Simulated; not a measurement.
## Stretching the linear La chain

Wanted: energy, moment and open channels of the linear La chain from 12 % compression to 30 % stretch.

Calculated with an electronic-structure code; DFT PBEsol, plane waves, PAW; relaxation of a chain's period, in the first sound run; inputs show where later runs differ.

## (1) The starting structure

The cell holds 1 atom: 1 La. Cell: a = 7.500 Å, b = 7.500 Å, c = 3.850 Å, α = 90.0°, β = 90.0°, γ = 90.0°. Vacuum lies along a and b. The structure's axis is c.

## (2) Relaxation of atoms and period

Band widths follow the bond lengths, so the chain is relaxed first. The atoms and the third cell vector are free; the box across stays fixed as vacuum. Moments are seeded so that a magnetic state can form if it lies lower. A Fermi-Dirac smearing is set since the result may be a metal. The pressure printed is a third of the stress's trace over the whole box, vacuum included; only the stress along the axis is relaxed.

File input.yaml:

```yaml
crystal:
  lattice:
    - [7.5, 0.0, 0.0]
    - [0.0, 7.5, 0.0]
    - [0.0, 0.0, 3.8502]
  atoms:
    - { symbol: La, position: [0.5, 0.5, 0.0], spin: 1.0 }
magnetization:
  spin_polarized: true
kpoints:
  mp_grid: { grid: [1, 1, 21] }
scf:
  occupations: { method: fermi_dirac, width: 0.05 }
hamiltonian:
  xc: pbesol
relax:
  cell: { fix: [a, b, alpha, beta, gamma] }
  max_steps: 60
```

On the command line:

```
$ dft run input.yaml --threads 4 --pin off --max-ram 8192MiB --backend cpu --events-out ev --progress --plain --runs-dir out
```

Numbers of over 12 decimals in the logs are rounded to 6 here.

Output:

```text
Engine: dft, aarch64-unknown-linux-gnu
Pseudopotentials: kind: paw
Pseudopotential: La, paw, valence charge 11, recommended cutoff 420 eV (normal), La.paw
Functional definition: PBEsol
  exchange = pbesol_x
  correlation = pbesol_c
Crystal: 1 atoms, lattice volume = 216.574 Å³
Basis set: ecut = 420 eV, 4229 PW (Γ), exchange–correlation on 108×108×54 points (8 copies of the dense FFT grid, shifted against one another)
Bands: 10, of which v1, the nominal top of the filled ones, is band 6 counted from 1 (5 counted from 0)
Symmetry: 16 space group operations
Space group: P4/mmm (ITA 123), of the structure as read, at distance tolerance 6.0e-5 Å
Magnetic group: BNS 123.339 (UNI 999), of the structure as read, at distance tolerance 6.0e-5 Å
k-points: 11 of 21
Non-local potential: La, projectors of the file, l = 0: 3, l = 1: 2, l = 2: 2, l = 3: 3
PAW form: soft (Blöchl's): semilocal exchange-correlation on the pseudo side does not see the compensation charge
PAW frozen core: La, regenerated for the run's functional, and the local potential with it (the file was generated under x = pbe(κ = 0.804, μ = 0.219515), c = pbe(β = 0.066725))
PAW one-centre angular grid: La, 590 points (default); XC on 64 Gauss nodes
Initial density: superposition of atomic densities (neutral atoms: chi_scale 0, normalization atom)
Starting moments: Σ|m| = 1 μB on 1 of 1 site
Initial wavefunctions: pseudopotential atomic-orbital guess
Functional: x = pbesol(κ = 0.804, μ = 0.123457), c = pbesol(β = 0.046)
SCF iter   1: F=—  HF=-6158.545535 eV  |F-HF|=—  |Δ(HF+E_count)|=         —  Δρ=2.39e-2 (↑2.39e-2 ↓5.38e-3)  dr2=3.51e0  dr2_m=2.41e-1  M=1.735 μB ∫|m|=1.735 μB  β_m=0.30  ethr=3.10e-3  ⟨swp⟩=4.4  Hψ=2574  notcnv=0
Mixer restart at iter 1: flushing history
automatic band count: the SCF goes on with 14 bands, as 10 were too few: the levels above may hold too much charge
preconditioner: auto → LDOS  [metal: Δε(μ)=0.017 eV  Ē_g=1.001 eV  σ=0.050 eV  W_gap=0.09  n_scr=10 (ndim 8)  ℏωp=4.4 eV  f_vac=0.356  D(μ)=10.55/eV (n_scr^D=86)]
spin=Collinear: LDOS preconditioning applied to the charge; magnetization (m = ρ↑ − ρ↓) channel mixes plain (no charge-response kernel on spin).
SCF iter   2: F=—  HF=-6158.356296 eV  |F-HF|=—  |Δ(HF+E_count)|=   1.89e-1  Δρ=1.29e-2 (↑1.29e-2 ↓4.59e-3)  dr2=1.66e0  dr2_m=4.73e-2  M=1.747 μB ∫|m|=1.747 μB  β_m=0.51  ethr=3.10e-3  ⟨swp⟩=1.8  Hψ=547  notcnv=0  defer=2
SCF iter   3: F=—  HF=-6158.231231 eV  |F-HF|=—  |Δ(HF+E_count)|=   1.25e-1  Δρ=4.31e-3 (↑2.55e-3 ↓4.31e-3)  dr2=1.79e-1  dr2_m=9.30e-3  M=1.835 μB ∫|m|=1.835 μB  β_m=0.65  ethr=3.10e-3  ⟨swp⟩=2.6  Hψ=690  notcnv=0
SCF iter   4: F=—  HF=-6158.248045 eV  |F-HF|=—  |Δ(HF+E_count)|=         —  Δρ=4.28e-3 (↑4.28e-3 ↓2.08e-3)  dr2=1.20e-2  dr2_m=1.90e-2  M=1.870 μB ∫|m|=1.870 μB  β_m=0.65  ethr=1.62e-3  ⟨swp⟩=2.2  Hψ=586  notcnv=0  defer=2
Mixer restart at iter 4: flushing history
SCF iter   5: F=—  HF=-6158.254589 eV  |F-HF|=—  |Δ(HF+E_count)|=   6.54e-3  Δρ=8.15e-4 (↑5.04e-4 ↓8.15e-4)  dr2=5.71e-3  dr2_m=2.97e-4  M=1.915 μB ∫|m|=1.915 μB  β_m=0.66  ethr=1.10e-4  ⟨swp⟩=2.6  Hψ=595  notcnv=0
SCF iter   6: F=—  HF=-6158.255427 eV  |F-HF|=—  |Δ(HF+E_count)|=   8.38e-4  Δρ=1.03e-3 (↑1.03e-3 ↓4.71e-4)  dr2=1.26e-3  dr2_m=1.01e-3  M=1.916 μB ∫|m|=1.916 μB  β_m=0.83  ethr=5.19e-5  ⟨swp⟩=2.0  Hψ=422  notcnv=0
SCF iter   7: F=—  HF=-6158.256522 eV  |F-HF|=—  |Δ(HF+E_count)|=   1.09e-3  Δρ=2.33e-4 (↑2.33e-4 ↓6.16e-5)  dr2=2.75e-4  dr2_m=2.64e-5  M=1.935 μB ∫|m|=1.935 μB  β_m=0.92  ethr=1.15e-5  ⟨swp⟩=2.5  Hψ=621  notcnv=0
SCF iter   8: F=—  HF=-6158.256616 eV  |F-HF|=—  |Δ(HF+E_count)|=   9.38e-5  Δρ=9.26e-5 (↑9.26e-5 ↓2.57e-5)  dr2=3.46e-5  dr2_m=3.72e-6  M=1.937 μB ∫|m|=1.937 μB  β_m=0.88  ethr=2.50e-6  ⟨swp⟩=1.8  Hψ=355  notcnv=0
SCF iter   9: F=—  HF=-6158.256634 eV  |F-HF|=—  |Δ(HF+E_count)|=   1.83e-5  Δρ=1.65e-5 (↑1.65e-5 ↓1.65e-5)  dr2=1.04e-6  dr2_m=4.30e-7  M=1.937 μB ∫|m|=1.937 μB  β_m=0.94  ethr=3.14e-7  ⟨swp⟩=2.8  Hψ=468  notcnv=0
SCF iter  10: F=—  HF=-6158.256640 eV  |F-HF|=—  |Δ(HF+E_count)|=   6.24e-6  Δρ=1.13e-5 (↑1.13e-5 ↓6.72e-6)  dr2=2.36e-7  dr2_m=1.20e-7  M=1.938 μB ∫|m|=1.938 μB  β_m=0.97  ethr=9.46e-9  ⟨swp⟩=2.2  Hψ=490  notcnv=0
SCF iter  11: F=—  HF=-6158.256641 eV  |F-HF|=—  |Δ(HF+E_count)|=   7.49e-7  Δρ=1.90e-6 (↑1.80e-6 ↓1.90e-6)  dr2=2.04e-8  dr2_m=5.27e-9  M=1.938 μB ∫|m|=1.938 μB  β_m=0.99  ethr=2.15e-9  ⟨swp⟩=2.2  Hψ=507  notcnv=0
SCF iter  12: F=—  HF=-6158.256641 eV  |F-HF|=—  |Δ(HF+E_count)|=   8.91e-8  Δρ=6.90e-7 (↑6.90e-7 ↓4.51e-7)  dr2=1.58e-9  dr2_m=4.32e-10  M=1.938 μB ∫|m|=1.938 μB  β_m=0.99  ethr=1.85e-10  ⟨swp⟩=2.3  Hψ=543  notcnv=0
SCF iter  13: F=-6158.256641 eV  HF=-6158.256641 eV  |F-HF|=3.91e-11  |Δ(HF+E_count)|=   5.63e-9  Δρ=2.22e-7 (↑2.22e-7 ↓5.81e-8)  dr2=1.92e-10  dr2_m=2.57e-11  M=1.938 μB ∫|m|=1.938 μB  ethr=1.44e-11  ⟨swp⟩=2.0  Hψ=916  notcnv=0
SCF 1 converged in 13 iterations: F = -6158.256641 eV  dr2 = 1.92e-10
  greatest PAW one-centre occupation: 0.973 electrons in one spin orbital (limit 2), on the La atom at site 0 (counted from 0), in its partial waves of l = 0
relax step   1: F+E_penalty+E_count = -6158.25664105 eV  Δ(F+E_penalty+E_count) = +0.000e0 eV  max|allowed force component| = 0.000e0 eV/Å  Δτ_max = 0.0000 Å  P = -1.241 GPa  Ω = 216.574 Å³  fix = [a, b, alpha, beta, gamma]  reactions: a -0.648, b -0.648 GPa  (13 SCF iters, dr2 threshold 1.00e-7 eV, accepted)
Crystal: 1 atoms, lattice volume = 208.591 Å³
Basis set: ecut = 420 eV, 4077 PW (Γ), exchange–correlation on 108×108×54 points (8 copies of the dense FFT grid, shifted against one another)
Bands: 14, of which v1, the nominal top of the filled ones, is band 6 counted from 1 (5 counted from 0)
Initial density: handed on by an earlier stage of this run
Starting moments: Σ|m| = 1 μB on 1 of 1 site; this step starts from the density that it was given
Initial wavefunctions: those handed on with the density
iter 1 solved again at ethr=1.06e-4 eV; its pass at ethr=3.10e-3 eV (dr2=1.17e-2 eV) is discarded
SCF iter   1: F=—  HF=-6158.371765 eV  |F-HF|=—  |Δ(HF+E_count)|=         —  Δρ=1.08e-3 (↑1.08e-3 ↓4.56e-4)  dr2=1.23e-2  dr2_m=3.86e-4  M=1.944 μB ∫|m|=1.944 μB  β_m=0.30  ethr=1.06e-4  ⟨swp⟩=1.4  Hψ=2497  notcnv=0
preconditioner: auto → LDOS  [metal: Δε(μ)=0.032 eV  Ē_g=1.276 eV  σ=0.050 eV  W_gap=0.16  n_scr=8 (ndim 8)  ℏωp=4.5 eV  f_vac=0.289  D(μ)=3.59/eV (n_scr^D=14)]
spin=Collinear: LDOS preconditioning applied to the charge; magnetization (m = ρ↑ − ρ↓) channel mixes plain (no charge-response kernel on spin).
[...]
SCF 3 converged in 10 iterations: F = -6158.504691 eV  dr2 = 7.37e-10
relax step   3: F+E_penalty+E_count = -6158.50469104 eV  Δ(F+E_penalty+E_count) = -1.320e-1 eV  max|allowed force component| = 0.000e0 eV/Å  Δτ_max = 0.0000 Å  P = -1.060 GPa  Ω = 198.033 Å³  energy of the carried Pulay correction = +4.058e-5 eV  fix = [a, b, alpha, beta, gamma]  reactions: a -0.693, b -0.693 GPa  (10 SCF iters, dr2 threshold 1.00e-7 eV, accepted)
[...]
relax step   4: F+E_penalty+E_count = -6158.69794754 eV  Δ(F+E_penalty+E_count) = -1.933e-1 eV  max|allowed force component| = 0.000e0 eV/Å  Δτ_max = 0.0000 Å  P = -1.334 GPa  Ω = 187.204 Å³  energy of the carried Pulay correction = +6.564e-5 eV  fix = [a, b, alpha, beta, gamma]  reactions: a -0.636, b -0.636 GPa  (15 SCF iters, dr2 threshold 1.00e-7 eV, accepted)
[...]
relax step   5: F+E_penalty+E_count = -6158.85867596 eV  Δ(F+E_penalty+E_count) = -1.607e-1 eV  max|allowed force component| = 0.000e0 eV/Å  Δτ_max = 0.0000 Å  P = -1.145 GPa  Ω = 176.646 Å³  energy of the carried Pulay correction = +9.115e-5 eV  fix = [a, b, alpha, beta, gamma]  reactions: a -0.679, b -0.679 GPa  (9 SCF iters, dr2 threshold 1.00e-7 eV, accepted)
[...]
relax step   6: F+E_penalty+E_count = -6158.94821968 eV  Δ(F+E_penalty+E_count) = -8.954e-2 eV  max|allowed force component| = 0.000e0 eV/Å  Δτ_max = 0.0000 Å  P = -0.612 GPa  Ω = 166.088 Å³  energy of the carried Pulay correction = +1.178e-4 eV  fix = [a, b, alpha, beta, gamma]  reactions: a -0.731, b -0.731 GPa  (10 SCF iters, dr2 threshold 1.00e-7 eV, accepted)
[...]
relax step   7: F+E_penalty+E_count = -6158.95010886 eV  Δ(F+E_penalty+E_count) = -1.889e-3 eV  max|allowed force component| = 0.000e0 eV/Å  Δτ_max = 0.0000 Å  P = -0.461 GPa  Ω = 163.762 Å³  energy of the carried Pulay correction = +1.239e-4 eV  fix = [a, b, alpha, beta, gamma]  reactions: a -0.741, b -0.741 GPa  (15 SCF iters, dr2 threshold 1.00e-7 eV, accepted)
[...]
relax step   8: F+E_penalty+E_count = -6158.95027505 eV  Δ(F+E_penalty+E_count) = -1.662e-4 eV  max|allowed force component| = 0.000e0 eV/Å  Δτ_max = 0.0000 Å  P = -0.489 GPa  Ω = 164.231 Å³  energy of the carried Pulay correction = +1.226e-4 eV  fix = [a, b, alpha, beta, gamma]  reactions: a -0.739, b -0.739 GPa  (9 SCF iters, dr2 threshold 2.53e-8 eV, accepted)
Basis set: ecut = 420 eV, 3225 PW (Γ), exchange–correlation on 108×108×40 points (8 copies of the dense FFT grid, shifted against one another)
Initial wavefunctions: pseudopotential atomic-orbital guess (no wavefunctions were taken with the density)
iter 1 solved again at ethr=5.40e-7 eV; its pass at ethr=3.10e-3 eV (dr2=5.94e-5 eV) is discarded
SCF iter   1: F=—  HF=-6158.950036 eV  |F-HF|=—  |Δ(HF+E_count)|=         —  Δρ=2.05e-5 (↑2.05e-5 ↓2.05e-5)  dr2=4.20e-7  dr2_m=2.69e-12  M=0.000 μB ∫|m|=0.000 μB  β_m=0.65  ethr=5.40e-7  ⟨swp⟩=3.1  Hψ=2392  notcnv=0
preconditioner: auto → LDOS  [metal: Δε(μ)=0.072 eV  Ē_g=1.867 eV  σ=0.050 eV  W_gap=0.33  n_scr=8 (ndim 8)  ℏωp=5.0 eV  f_vac=0.356  D(μ)=3.09/eV (n_scr^D=12)]
spin=Collinear: LDOS preconditioning applied to the charge; magnetization (m = ρ↑ − ρ↓) channel mixes plain (no charge-response kernel on spin).
SCF iter   2: F=—  HF=-6158.950038 eV  |F-HF|=—  |Δ(HF+E_count)|=   1.57e-6  Δρ=7.36e-6 (↑7.36e-6 ↓7.34e-6)  dr2=1.10e-7  dr2_m=1.99e-12  M=0.000 μB ∫|m|=0.000 μB  β_m=0.56  ethr=3.82e-9  ⟨swp⟩=2.4  Hψ=416  notcnv=0
SCF iter   3: F=—  HF=-6158.950038 eV  |F-HF|=—  |Δ(HF+E_count)|=   1.87e-7  Δρ=1.95e-6 (↑1.95e-6 ↓1.94e-6)  dr2=1.69e-8  dr2_m=1.67e-12  M=0.000 μB ∫|m|=0.000 μB  β_m=0.74  ethr=1.00e-9  ⟨swp⟩=1.3  Hψ=332  notcnv=0
SCF iter   4: F=—  HF=-6158.950038 eV  |F-HF|=—  |Δ(HF+E_count)|=   8.85e-9  Δρ=6.06e-7 (↑5.88e-7 ↓6.06e-7)  dr2=1.17e-9  dr2_m=1.35e-12  M=0.000 μB ∫|m|=0.000 μB  β_m=0.87  ethr=1.53e-10  ⟨swp⟩=3.0  Hψ=440  notcnv=0
SCF iter   5: F=—  HF=-6158.950038 eV  |F-HF|=—  |Δ(HF+E_count)|=   1.39e-9  Δρ=1.76e-7 (↑1.64e-7 ↓1.76e-7)  dr2=1.06e-10  dr2_m=1.01e-12  M=0.000 μB ∫|m|=0.000 μB  β_m=0.88  ethr=1.07e-11  ⟨swp⟩=2.1  Hψ=362  notcnv=0
SCF iter   6: F=—  HF=-6158.950038 eV  |F-HF|=—  |Δ(HF+E_count)|=   7.33e-9  Δρ=6.75e-8 (↑5.13e-8 ↓6.75e-8)  dr2=1.17e-11  dr2_m=8.49e-13  M=0.000 μB ∫|m|=0.000 μB  β_m=0.94  ethr=1.00e-12  ⟨swp⟩=2.5  Hψ=416  notcnv=0
SCF iter   7: F=-6158.950038 eV  HF=-6158.950038 eV  |F-HF|=2.73e-12  |Δ(HF+E_count)|=  6.37e-12  Δρ=1.99e-8 (↑1.83e-8 ↓1.99e-8)  dr2=2.96e-13  dr2_m=3.89e-13  M=0.000 μB ∫|m|=0.000 μB  ethr=1.00e-12  ⟨swp⟩=4.0  Hψ=1068  notcnv=0
the starting moments were not kept: the SCF closed with an absolute magnetisation of 2.0e-5 μB, where they sum to 1 μB in size (1 site). That is at most 0.1 of that sum.
SCF 9 converged in 7 iterations: F = -6158.950038 eV  dr2 = 2.96e-13
relax step   9: F+E_penalty+E_count = -6158.95003778 eV  Δ(F+E_penalty+E_count) = +2.373e-4 eV  max|allowed force component| = 0.000e0 eV/Å  Δτ_max = 0.0000 Å  P = -0.488 GPa  Ω = 164.231 Å³  fix = [a, b, alpha, beta, gamma]  reactions: a -0.739, b -0.739 GPa  stress off target by 1.40e-2 GPa on what of the cell is left free  SCF on the basis re-selected at this cell (its energy is not comparable with the rows above)  (7 SCF iters)
basis re-selected at this cell: Δ(F+E_penalty+E_count) = +2.373e-4 eV, ΔP = +0.001 GPa vs the last step (what re-selecting the basis moved, of the pressure what is left beyond the Pulay correction that the steps carried, after the strain that the cell walked since its last selection, with what the two solves' SCF thresholds leave and, on support functions, any second-order correction that the steps lacked; it is no measure of the basis error at this ecutwfc). The dense FFT grid was sized anew with the basis: this SCF ran on 54×54×20 points, the steps before it on 54×54×27, so part of this shift can come from that change (see relax.cell in the input reference). [rest of the remark cut]
SCF converged after 7 iterations
Magnetization: 0.0000 μB (5.5000 up, 5.5000 down)
Absolute magnetization: 0.0000 μB (∫|ρ↑−ρ↓|, with the PAW one-centre terms)
Spin contamination: 0.0000 ħ² per cell (⟨S²⟩ above its minimum at these occupations)
Per-site moments (μB) at R_I (Å): [(1.0185957460720147e-5, 1.204359)]
Free energy (F): -6158.950038 eV
Harris-Foulkes:  -6158.950038 eV  (|F-HF|=2.73e-12)
Internal energy: -6158.926692 eV  (E = F + TS)
E sigma→0 (E₀):  -6158.938365 eV
Entropy (-TS):   -0.023346 eV (-23.346 meV/atom)
Fermi energy:    0.085338 eV
--- Per-component energies (eV) ---
  E_band       = -169.106238
  E_kinetic    = 194.024738
  E_local      = -1142.697525  (includes V_loc(G=0)·N_el)
  E_nonlocal   = 97.093266
  E_hartree    = 445.917874
  E_xc         = -136.467221
  E_vxc        = -144.795366  (∫ρ·V_xc dr)
  E_paw        = -5328.712183  (= ΣΔE_a)
  E_vpaw       = -64.567094  (= ΣTr[D̂ρ^β])
  E_aug_tail   = -0.000000  (compensation charges beyond the density's cutoff)
  E_ewald      = -288.255151
  E_core_change = 0.169509  (= ΣΔE_core)
  E_smearing   = -0.023346  (= −TS)
  E_closure    = -0.000000  (closes the sum)
  Σ components = -6158.950038   (vs F -6158.950038, Δ=0.00e0)
--- Forces (eV/Å), atoms counted from 1 ---
  atom   1  La    -0.00000000    -0.00000000     0.00000000
  max |Σ_I F_I| component: 1.58e-30 eV/Å
--- Stress (GPa, compression-positive) ---
       -0.738781       0.000000       0.000000
        0.000000      -0.738781       0.000000
        0.000000       0.000000       0.014006
  P = ⅓ Tr σ = -0.4879 GPa (-4.879 kbar)
--- Relaxed structure (8 steps of the walk, 8 accepted, 1 SCFs on fresh bases) ---
  F+E_penalty+E_count = -6158.95003778 eV   max|allowed force component| = 0.000e0 eV/Å   (the final SCF, on the basis selected at the relaxed cell)
  cell:  # Å, volume = 164.2307 Å³
    - [7.5, 0.0, 0.0]
    - [0.0, 7.5, 0.0]
    - [0.0, 0.0, 2.919657]
  atoms:
    - { symbol: La, position: [0.5, 0.5, 0.0] }
```

Elapsed: 15 s, on 4 threads of Arm Neoverse V2, shared host; peak memory 0.47 GiB; 56 s of CPU time.

The steps of the relaxation:

```
step  energy less that of the first step (eV)  largest force component (eV/Å)  pressure (GPa)  volume (Å³)
   1                                   0.0000                          0.0000           -1.24       216.57
   2                                  -0.1161                          0.0000           -1.18       208.59
   3                                  -0.2481                          0.0000           -1.06       198.03
   4                                  -0.4413                          0.0000           -1.33       187.20
   5                                  -0.6020                          0.0000           -1.14       176.65
   6                                  -0.6916                          0.0000           -0.61       166.09
   7                                  -0.6935                          0.0000           -0.46       163.76
   8                                  -0.6936                          0.0000           -0.49       164.23
  9*                                  -0.6934                          0.0000           -0.49       164.23
```

Relaxation steps marked * repeat the geometry before them on a plane-wave basis chosen anew for their cell, so energy and pressure can jump there.

```
cell as run  before  after   change
      c (Å)   3.850  2.920  -24.2 %
```

The relaxed structure:

```xyz
1
Lattice="7.5000 0.0000 0.0000 0.0000 7.5000 0.0000 0.0000 0.0000 2.9197" Properties=species:S:1:pos:R:3
La    3.7500    3.7500    0.0000
```

This step gave:

| Quantity | Value |
| --- | --- |
| energy at zero smearing | -6158.9384 eV |
| cell length along the wire | 2.920 Å |

The cell's length comes to 2.920 Å with no moment. That is -24 % against the start, more than a small adjustment.

The cell shrank by 24.2 % in its periodic edges.

[end of part 1 of 3]

[Logs are printed without paths, hosts, clocks, repeated set-up lines and the standing remarks that a program may print on its own settings, such as how far it seeks lower states.]

[Hosts, paths, dates, database ids (printed as entryN), source tags and the programs' standing remarks are cut or masked in the printed files.]
